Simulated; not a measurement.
Computed results, one entry a study. Some values are withheld and marked by numbers in brackets.

### Random alloy of the zinc-blende GaAs-InAs line, x = 0.375 (64 atoms): geometry optimisation

The cell holds 64 atoms: 20 Ga, 32 As and 12 In. Its edges and angles: a = 11.975 Å, b = 11.868 Å, c = 11.857 Å, α = 89.4°, β = 90.0°, γ = 89.9°. It derives from GaAs (zinc-blende GaAs-InAs) and InAs, repeated 2×2×2. zinc-blende GaAs-InAs: 64 atoms, 12 of 32 Ga sites given to In at random, cell and internal coordinates interpolated linearly between the end members (Vegard's rule), displaced by a Gaussian of 0.02 Å. Lattice constants are starting values near those of PBE; then relaxed.

* method: Kohn-Sham DFT, PBE, PAW (set soft_2), plane waves (and 3 further levels or steps)
* program: unnamed code
* settings of one run: cutoff 420 eV, 1×1×1 k-mesh, Fermi-Dirac occupations, smearing width 0.025 eV, threads 4, repeats 1×1×1, PAW set soft 2
* cost: 7 runs, 29 min in all on 4 threads of Arm Neoverse V2, shared host (the runs of this entry)
* notes: One k-point samples the zone, so gaps and level spacings can miss the band edges. 3 levels are partly filled by over 2 % (at Γ alone), and the list of levels jumps by 0.65 eV between +0.91 and +1.55 eV: the Fermi level sits among few, sparse states, as at a band edge, among defect levels or in a metal whose levels bunch into shells on a coarse mesh. The host structure and its lattice constant were typed by rule, without a check against the phase diagram. Only the Γ point is sampled in the main run, in a cell whose shortest periodic width is 12 Å, which is coarse for a cell with partly filled levels.
* energy change in the relaxation: -43.62 meV/atom
* r.m.s. displacement: [2]
* largest displacement: 0.202 Å
* free energy per atom: -4660.0727 eV/atom
* density: 5.094 g/cm³
* pressure: -0.003627 GPa
* r.m.s. force component: [1]
* wall time of the 7 DFT runs: 29 min

Q: Give the missing entries.

[1] r.m.s. force component (In3Ga5As8 (random alloy of the zinc-blende GaAs-InAs line, x = 0.375)): 0.0072 eV/Å. Relaxation lowers the energy by 43.6 meV/atom and moves atoms by 0.11 Å r.m.s.; the r.m.s. force component goes from 0.51 to 0.0072 eV/Å. Displacements are taken in the final cell, so they leave out its strain. By the final cutoffs no bond was broken or made.
[2] r.m.s. displacement (In3Ga5As8 (random alloy of the zinc-blende GaAs-InAs line, x = 0.375)): 0.11 Å. Relaxation lowers the energy by 43.6 meV/atom and moves atoms by 0.11 Å r.m.s.; the r.m.s. force component goes from 0.51 to 0.0072 eV/Å. Displacements are taken in the final cell, so they leave out its strain. By the final cutoffs no bond was broken or made.

[Hosts, paths, dates, database ids (printed as entryN), source tags and the programs' standing remarks are cut or masked in the printed files.]
